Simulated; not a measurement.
Records of electronic-structure calculations.

## Surface bands of Au(100), 13 layers

The cell holds 13 atoms: 13 Au. Its edges and angles: a = 2.885 Å, b = 2.885 Å, c = 42.480 Å, α = 90.0°, β = 90.0°, γ = 90.0°. Vacuum lies along c.

* method: plane-wave DFT, LDA, built-in PAW (and 1 further level or step)
* program: unnamed code
* settings of one run: cutoff 420 eV, 14×14×1 k-mesh, Fermi-Dirac occupations, smearing width 0.05 eV, surface Au(100), 13 layers, PAW set soft 2
* cost: 5 runs, 34 min in all on 4 threads of Intel Xeon Platinum 8375C at 2.90GHz (Ice Lake), shared host (the runs of this entry)
* notes: The program’s warnings: xc potential rough in thin density. The slab has an inversion centre, so with spin-orbit coupling every level stays doubly degenerate, and a Rashba splitting of one face can’t be read off as a split pair. The in-plane lattice is held at a typed value, so part of the relaxation answers the strain against the functional’s own lattice constant. Image-potential states are missing at this level, since the potential falls off too fast in the vacuum.
* work function: 5.44 eV
* surface-weighted level nearest the Fermi level at the zone centre: 1.25 eV
* surface-weighted level nearest the Fermi level at M: 1.13 eV
* surface-weighted level nearest the Fermi level at X: 0.0411 eV

13 levels at the symmetry points, from 3 eV under the Fermi level to 2.0 eV over it, pass the bound for weight on the outer layers; the nearest lies at +0.04 eV at X. Levels are listed where the outer two layers of both faces together hold 0.3 more of the projected weight than an even spread would give them (0.9 at most); these levels are without spin-orbit coupling; free-electron-like surface states are only partly caught by such projections, and levels that are merely confined by the slab can pass too.

[Hosts, paths, dates, database ids (printed as entryN), source tags and the programs' standing remarks are cut or masked in the printed files.]

[Maps of the electrostatic potential energy from the program leave out the sawtooth potential of an applied field or a dipole correction, so their vacuum need not be flat; planar profiles and work functions include it.]
